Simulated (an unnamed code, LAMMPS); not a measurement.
# Mg2+ triflate in trimethyl phosphate and diglyme at 340 K (131 atoms): cheaper and dearer calculations compared, part 3 of 3

Aim: see how far forces, energy, pressure and gap of Mg2+ triflate in trimethyl phosphate and diglyme at 340 K (131 atoms) move when the settings change, and what each change costs. A setting counts as converged where the r.m.s. difference of forces stays under 1 % of the r.m.s. force.

unnamed code; Kohn-Sham DFT, PBE+D3(BJ), PAW (set soft_2), plane waves.

The cell: 26 C, 28 O, 64 H, 4 P, 2 S, 6 F and 1 Mg. The network of contacts between molecules at the start is that of the classical potential that made the cell. The density was typed from a rule of thumb and may lie off the real one at this temperature. Only the Γ point is sampled in the main run, in a cell whose shortest periodic width is 12 Å.

So far. Step 7 (Functional LDA (no dispersion)): Forces differ from the reference by 310 meV/Å r.m.s., 32 % of their size; the pressure by -2.4 GPa and the gap by -0.25 eV. Step 8 (Changed: crystal.symmetry.detect = false): Forces differ from the reference by 0 meV/Å r.m.s., 0 % of their size. It took 16 s and 11 cycles; the reference's time can't be set against it, since the two runs asked for unlike analyses.

## 10. What the reference run shows

The comparisons rest on this run, so its electronic structure is set out here.

Neighbours are counted within 1.34 Å (H-C), 1.73 Å (O-C), 2.08 Å (O-P), 1.88 Å (O-S), 2.58 Å (O-Mg), 1.85 Å (C-C), 1.62 Å (C-F), 2.21 Å (C-S).

Length of the force by element and coordination:

```
element  coordination  atoms  mean length of the force (eV/Å)  spread  least  most
      C           all     26                             2.11   0.871  0.618  4.09
      F           all      6                             1.03   0.417  0.642  1.90
      H           all     64                            0.994   0.572  0.110  2.52
     Mg           all      1                             1.12       0   1.12  1.12
      O           all     28                             1.76   0.919  0.657  5.36
      O             1      8                             1.71   0.766  0.657  2.87
      O             2     16                             1.88    1.06  0.957  5.36
      O             3      4                             1.38   0.149   1.22  1.60
      P           all      4                             2.49    1.30   1.36  4.59
      S           all      2                             1.80    1.20  0.595  3.00
```

Intrinsic-atomic-orbital charges by element and coordination:

```
element  coordination  atoms  mean charge (e)  spread   least    most
      C           all     26           -0.189   0.230  -0.357   0.559
      F           all      6           -0.278  0.0089  -0.292  -0.262
      H           all     64            0.183  0.0175   0.140   0.215
     Mg           all      1             1.62       0    1.62    1.62
      O           all     28           -0.698   0.203  -0.989  -0.388
      O             1      8           -0.941  0.0233  -0.984  -0.906
      O             2     16           -0.640   0.150  -0.989  -0.388
      O             3      4           -0.444  0.0126  -0.453  -0.422
      P           all      4             2.07  0.0431    2.01    2.13
      S           all      2             2.25  0.0018    2.25    2.25
```

States in the cell by windows of 1 eV, zero at the Fermi level; the larger projections on atomic orbitals stand beside the total:

```
from (eV)  to (eV)  total   O p   C p  H s  F p  C s
      -14      -13    6.1   1.3   0.4  1.1  0.0  2.6
      -13      -12   16.5   3.3   0.5  2.9  1.2  5.4
      -12      -11   17.2   3.1   0.8  4.6  0.1  6.6
      -11      -10    6.3   0.8   1.2  1.1  0.8  1.2
      -10       -9   10.7   1.7   2.4  1.9  1.1  1.5
       -9       -8   18.4   3.8   4.4  1.5  5.3  0.6
       -8       -7   25.9   9.8   8.4  3.1  0.5  0.5
       -7       -6   31.8  12.1  11.9  4.7  0.3  0.3
       -6       -5   56.3  16.7  17.6  8.1  9.6  0.3
       -5       -4   27.5   6.2   6.9  3.9  8.4  0.1
       -4       -3   38.7  14.1  11.2  7.2  3.6  0.1
       -3       -2   37.3  24.5   5.1  4.8  0.4  0.2
       -2       -1   36.8  27.4   3.5  3.6  0.5  0.3
       -1        0   10.3   8.8   0.4  0.8  0.0  0.0
        0        1    0.5   0.4   0.0  0.1  0.0  0.0
        1        4    0.0   0.0   0.0  0.0  0.0  0.0
        4        5    8.6   0.7   1.9  1.5  0.2  0.6
```

The curve was stored every 0.10 eV, coarse against its broadening of 0.08 eV, so these counts are rough.

With fixed occupations the program's Fermi level is the highest filled level; weight inside the gap is the broadening of levels at its edges.

Between -26 and -14 eV lie 68 more states.

Not all projections were asked for or kept, so they needn't add up to the total.

The levels nearest the highest filled one (over half full), pooled over k-points and spins:

```csv
level less the highest filled one (eV),occupation
-1.01,2
-0.736,2
-0.698,2
-0.256,2
-0.0532,2
0,2
4.41,0
4.65,0
4.80,0
4.99,0
5.07,0
5.14,0
```

ELF in the bc plane at fractional x = 0.318, with atoms of C and O and H and S and F within 0.2 Å of it. It is the smooth field of the valence electrons, not physical close to the nuclei.

Ten even steps from '0' (0.00 × 1e-1) to '9' (9.98 × 1e-1), each cell a mean:
```
777740000245433310000000000000025
788740001343689972000000000000014
344200001442599994000000000000000
000121001466689971000000000013320
004898300144323210001232000002431
017999510000000000014665100000100
005886200000000000047885103530000
000221000000024200158874259995000
000000000001699720035543479998200
000000000003899730000136778886100
000000000001467763000289985321000
023210000001248998200499995100000
689971000000259999400289984000001
899982000000026898300025530000014
689850000000000121000000000000013
133200000000232000000000000000000
000000000004899510000000000123210
001100000016999830000000000146531
024431000002577410000000010013420
235531000133332100000001356422332
645531001587675100000002587665577
710342101687688400000002587675578
543442100256776300000001468752134
677521000012211000000000134420013
```
Columns run along b (11.6 Å), rows up along c (11.6 Å). Atoms in or near the plane, at fractional coordinates: C at (0.34, 0.90), O at (0.36, 0.10), H at (0.12, 0.77), H at (0.44, 0.89), H at (0.07, 0.43), H at (0.83, 0.65), H at (0.72, 0.53), H at (0.47, 0.48), S at (0.06, 0.08), F at (0.81, 0.11).

Valence density in the bc plane at fractional x = 0.318, with atoms of C and O and H and S and F within 0.2 Å of it. It is the smooth field of the valence electrons, not physical close to the nuclei.

Values in units of 1e0 e/Å³, 13 rows by 16 columns, each cell a mean:
```
1.2 1.1 0.1 0.0 0.3 0.9 0.6 0.2 0.0 0.0 0.0 0.0 0.0 0.0 0.0 0.1
0.1 0.1 0.0 0.1 0.5 1.4 1.4 0.6 0.0 0.0 0.0 0.0 0.0 0.0 0.0 0.0
0.0 0.3 0.4 0.1 0.1 0.3 0.1 0.1 0.0 0.0 0.0 0.0 0.0 0.0 0.0 0.0
0.0 0.2 0.3 0.1 0.0 0.0 0.0 0.0 0.0 0.1 0.6 0.3 0.1 0.1 0.0 0.0
0.0 0.0 0.0 0.0 0.0 0.0 0.2 0.1 0.0 0.1 0.5 0.6 0.9 0.9 0.1 0.0
0.0 0.0 0.0 0.0 0.0 0.1 0.4 0.5 0.1 0.0 0.1 1.0 0.8 0.2 0.0 0.0
0.1 0.2 0.0 0.0 0.0 0.0 0.3 1.3 0.4 0.0 0.1 0.5 0.2 0.0 0.0 0.0
0.5 0.7 0.1 0.0 0.0 0.0 0.1 0.2 0.1 0.0 0.0 0.0 0.0 0.0 0.0 0.1
0.1 0.1 0.0 0.0 0.0 0.0 0.1 0.0 0.0 0.0 0.0 0.0 0.0 0.0 0.0 0.1
0.0 0.1 0.0 0.0 0.0 0.2 0.6 0.2 0.0 0.0 0.0 0.0 0.0 0.1 0.3 0.1
0.3 0.5 0.2 0.0 0.1 0.5 0.5 0.1 0.0 0.0 0.0 0.0 0.4 0.8 0.5 0.3
0.9 0.8 0.4 0.1 0.3 3.7 2.8 0.2 0.0 0.0 0.0 0.1 3.2 5.8 0.9 0.8
1.2 1.1 0.3 0.0 0.2 0.8 0.6 0.1 0.0 0.0 0.0 0.0 0.3 0.6 0.1 0.3
```
Columns run along b (11.6 Å), rows up along c (11.6 Å). Atoms in or near the plane, at fractional coordinates: C at (0.34, 0.90), O at (0.36, 0.10), H at (0.12, 0.77), H at (0.44, 0.89), H at (0.07, 0.43), H at (0.83, 0.65), H at (0.72, 0.53), H at (0.47, 0.48), S at (0.06, 0.08), F at (0.81, 0.11).

Mean intrinsic-atomic-orbital charges: C -0.19, F -0.28, H +0.18, Mg +1.62, O -0.70, P +2.07 e.

## 11. Local order

These statistics describe the geometry on which the runs were made.

Density 1.22 g/cm³, 11.93 Å³ an atom.

Pair distribution functions g(r), in bins of 0.2 Å:

| r (Å) | total | H-H | H-O | H-C | H-F | H-P | H-S |
| --- | --- | --- | --- | --- | --- | --- | --- |
| 1.00 | 2.73 | 0.00 | 0.00 | 14.05 | 0.00 | 0.00 | 0.00 |
| 1.20 | 1.20 | 0.00 | 0.00 | 6.20 | 0.00 | 0.00 | 0.00 |
| 1.40 | 1.30 | 0.00 | 0.00 | 0.00 | 0.00 | 0.00 | 0.00 |
| 1.60 | 0.82 | 0.98 | 0.00 | 0.00 | 0.00 | 0.00 | 0.00 |
| 1.80 | 1.08 | 4.36 | 0.00 | 0.00 | 0.00 | 0.00 | 0.00 |
| 2.00 | 1.01 | 0.15 | 4.16 | 0.27 | 0.00 | 0.00 | 0.00 |
| 2.20 | 0.77 | 0.75 | 1.06 | 1.04 | 0.00 | 0.00 | 0.00 |
| 2.40 | 0.64 | 0.85 | 0.41 | 0.20 | 0.26 | 1.21 | 0.00 |
| 2.60 | 1.31 | 1.23 | 1.64 | 0.84 | 0.74 | 2.89 | 0.00 |
| 2.80 | 0.90 | 0.93 | 1.29 | 0.52 | 0.40 | 1.21 | 0.61 |
| 3.00 | 0.70 | 0.61 | 0.81 | 0.38 | 0.73 | 1.09 | 0.00 |
| 3.20 | 0.91 | 0.60 | 0.90 | 1.43 | 0.47 | 1.66 | 1.39 |
| 3.40 | 0.81 | 0.78 | 0.72 | 0.77 | 0.96 | 2.07 | 0.40 |
| 3.60 | 0.87 | 1.05 | 0.77 | 0.81 | 0.50 | 1.14 | 2.66 |
| 3.80 | 1.04 | 1.00 | 0.88 | 1.19 | 1.24 | 0.99 | 2.02 |
| 4.00 | 1.08 | 0.99 | 1.28 | 1.09 | 1.09 | 0.75 | 2.08 |
| 4.20 | 1.06 | 0.89 | 1.48 | 0.84 | 0.56 | 1.39 | 1.39 |
| 4.40 | 1.14 | 1.24 | 1.26 | 1.19 | 1.42 | 0.50 | 1.48 |
| 4.60 | 1.04 | 1.02 | 1.22 | 1.20 | 0.77 | 1.15 | 0.91 |
| 4.80 | 1.13 | 1.07 | 1.21 | 1.30 | 1.12 | 0.95 | 0.63 |
| 5.00 | 1.06 | 0.90 | 1.12 | 1.12 | 1.24 | 1.27 | 2.15 |
| 5.20 | 1.02 | 0.88 | 0.95 | 1.06 | 1.27 | 0.98 | 0.92 |
| 5.40 | 1.00 | 1.01 | 0.88 | 0.93 | 1.28 | 1.26 | 0.67 |
| 5.60 | 0.99 | 1.14 | 0.84 | 0.85 | 0.98 | 1.39 | 0.94 |

Bonds by pair of elements; cutoffs follow the first minimum of g(r), held within bounds set by covalent radii, and pairs that aren't listed don't count as bonded:

| pair A-B | cutoff (Å) | bonds | mean length (Å) | spread (Å) | shortest (Å) | B about A | A about B |
| --- | --- | --- | --- | --- | --- | --- | --- |
| H-C | 1.34 | 64 | 1.09 | 0.027 | 1.03 | 1 | 2.46 |
| O-C | 1.73 | 24 | 1.43 | 0.038 | 1.34 | 0.857 | 0.923 |
| O-P | 2.08 | 16 | 1.59 | 0.05 | 1.50 | 0.571 | 4 |
| O-S | 1.88 | 6 | 1.45 | 0.017 | 1.44 | 0.214 | 3 |
| O-Mg | 2.58 | 6 | 2.08 | 0.062 | 2.00 | 0.214 | 6 |
| C-C | 1.85 | 4 | 1.53 | 0.026 | 1.50 | 0.308 | 0.308 |
| C-F | 1.62 | 6 | 1.36 | 0.022 | 1.35 | 0.231 | 1 |
| C-S | 2.21 | 2 | 1.87 | 0.021 | 1.85 | 0.077 | 1 |

How many atoms have how many bonded neighbours:

| element | mean | 1 | 2 | 3 | 4 | 6 |
| --- | --- | --- | --- | --- | --- | --- |
| C | 4 | 0 | 0 | 0 | 26 | 0 |
| F | 1 | 6 | 0 | 0 | 0 | 0 |
| H | 1 | 64 | 0 | 0 | 0 | 0 |
| Mg | 6 | 0 | 0 | 0 | 0 | 1 |
| O | 1.86 | 8 | 16 | 4 | 0 | 0 |
| P | 4 | 0 | 0 | 0 | 4 | 0 |
| S | 4 | 0 | 0 | 0 | 2 | 0 |

By these cutoffs all C atoms have 4, all F atoms have 1, all H atoms have 1 and all Mg atoms have 6 bonded neighbours.

The surroundings of O102, which bears the longest force, nearest first, numbered as they follow in the input and with coordinates relative to it.

| atom | x | y | z | distance (Å) | bonds | intrinsic-atomic-orbital charge (e) | Fx | Fy | Fz (eV/Å) |
| --- | --- | --- | --- | --- | --- | --- | --- | --- | --- |
| O102 | 0.00 | 0.00 | 0.00 | 0.00 | 2 | -0.60 | 1.76 | 4.88 | -1.35 |
| C103 | -0.61 | -1.12 | 0.42 | 1.34 | 4 | -0.30 | -1.33 | -3.64 | 1.33 |
| P100 | -0.28 | 1.38 | 0.80 | 1.62 | 4 | 2.13 | -0.45 | -0.95 | 0.86 |
| H110 | 0.16 | -1.73 | 0.92 | 1.96 | 1 | 0.18 | -0.34 | -0.40 | -0.08 |
| H111 | -1.40 | -0.91 | 1.14 | 2.02 | 1 | 0.18 | -0.42 | -0.08 | 0.20 |
| H109 | -1.06 | -1.69 | -0.42 | 2.04 | 1 | 0.19 | 0.27 | 0.32 | 0.14 |
| H113 | 1.63 | -0.33 | 1.68 | 2.37 | 1 | 0.18 | 0.73 | 0.63 | 0.77 |
| O101 | -1.76 | 1.64 | 0.90 | 2.56 | 2 | -0.98 | 0.94 | 0.47 | 0.02 |
| O104 | 0.47 | 1.25 | 2.20 | 2.58 | 2 | -0.62 | -1.88 | 0.60 | 0.30 |
| O99 | 0.67 | 2.51 | 0.23 | 2.61 | 2 | -0.60 | -0.03 | -0.90 | 0.66 |

The column of bonds counts only the pairs H-C within 1.34 Å, O-C within 1.73 Å, O-P within 2.08 Å, O-S within 1.88 Å, O-Mg within 2.58 Å, C-C within 1.85 Å, C-F within 1.62 Å, C-S within 2.21 Å; other neighbours, such as metal atoms beside each other in a compound, aren't counted, and periodic images can show an atom twice.

## 12. What came out

```json
{
 "free energy per atom": "-267.4108 eV/atom",
 "pressure": "1.018 GPa",
 "r.m.s. force component": "0.9835 eV/Å",
 "gap (highest filled to lowest empty level)": "4.413 eV",
 "wall time of the 6 DFT runs": "11 min"
}
```

In words: Tightening the reference moves its forces by 0.48 % with a cutoff of 600 eV and 0.15 % with the k-mesh 2×2×2, within the tolerance. Of the other numerical variants, crystal.symmetry.detect = false (0 %) and support functions high (0.52 %) stay within 1 % of the reference. The change to functional LDA (no dispersion) moves the forces by 310 meV/Å r.m.s. (32 %). At 131 atoms the run with support functions high takes roughly 44 times the time of plane waves (whose run also made extra analyses, so the like-for-like ratio is larger), in 21 SCF cycles against 11. In energy the support functions at preset levels lie below plane waves at 420 eV. Their grid holds more waves than that cutoff, so part of the difference is likely the reference's own basis error.

Between filled and empty levels lie 4.41 eV (at Γ alone); a semilocal functional tends to put such gaps too low. In a disordered cell it changes from sample to sample and from frame to frame. With the cutoffs above, all C atoms have 4, all F atoms have 1, all H atoms have 1 and all Mg atoms have 6 bonded neighbours.

What to keep in mind: The force components of 0.98 eV/Å r.m.s. come partly from thermal motion and partly from the difference between the classical potential and DFT, above all in bond lengths inside molecules. The pressure of a single frame lacks the kinetic term.

Measured cost of this study's runs, whether or not they are used above (MgP4H64C26S2O28F6, 131 atoms), on shared hosts:

| program | run | level | k-mesh | cutoff | hardware | wall time |
| --- | --- | --- | --- | --- | --- | --- |
| unnamed code | SCF and DOS | PBE+D3(BJ) | 1×1×1 | 420 eV | 8 threads of AMD EPYC 7R43 (Zen 3) | 12 s |
| unnamed code | SCF and DOS | PBE+D3(BJ) | 2×2×2 | 420 eV | 8 threads of AMD EPYC 7R43 (Zen 3) | 93 s |
| unnamed code | SCF and DOS | PBE+D3(BJ) | 1×1×1 | 600 eV | 8 threads of AMD EPYC 7R43 (Zen 3) | 20 s |
| unnamed code | SCF and DOS | PBE+D3(BJ), high-accuracy support functions | 1×1×1 | 795 eV | 8 threads of AMD EPYC 7R43 (Zen 3) | 8.6 min |
| unnamed code | SCF and DOS | LDA | 1×1×1 | 420 eV | 8 threads of AMD EPYC 7R43 (Zen 3) | 16 s |
| unnamed code | SCF and DOS (altered settings) | PBE+D3(BJ) | 1×1×1 | 420 eV | 8 threads of AMD EPYC 7R43 (Zen 3) | 16 s |

[Logs are printed without paths, hosts, clocks, repeated set-up lines and the standing remarks that a program may print on its own settings, such as how far it seeks lower states.]

[Hosts, paths, dates, database ids (printed as entryN), source tags and the programs' standing remarks are cut or masked in the printed files.]
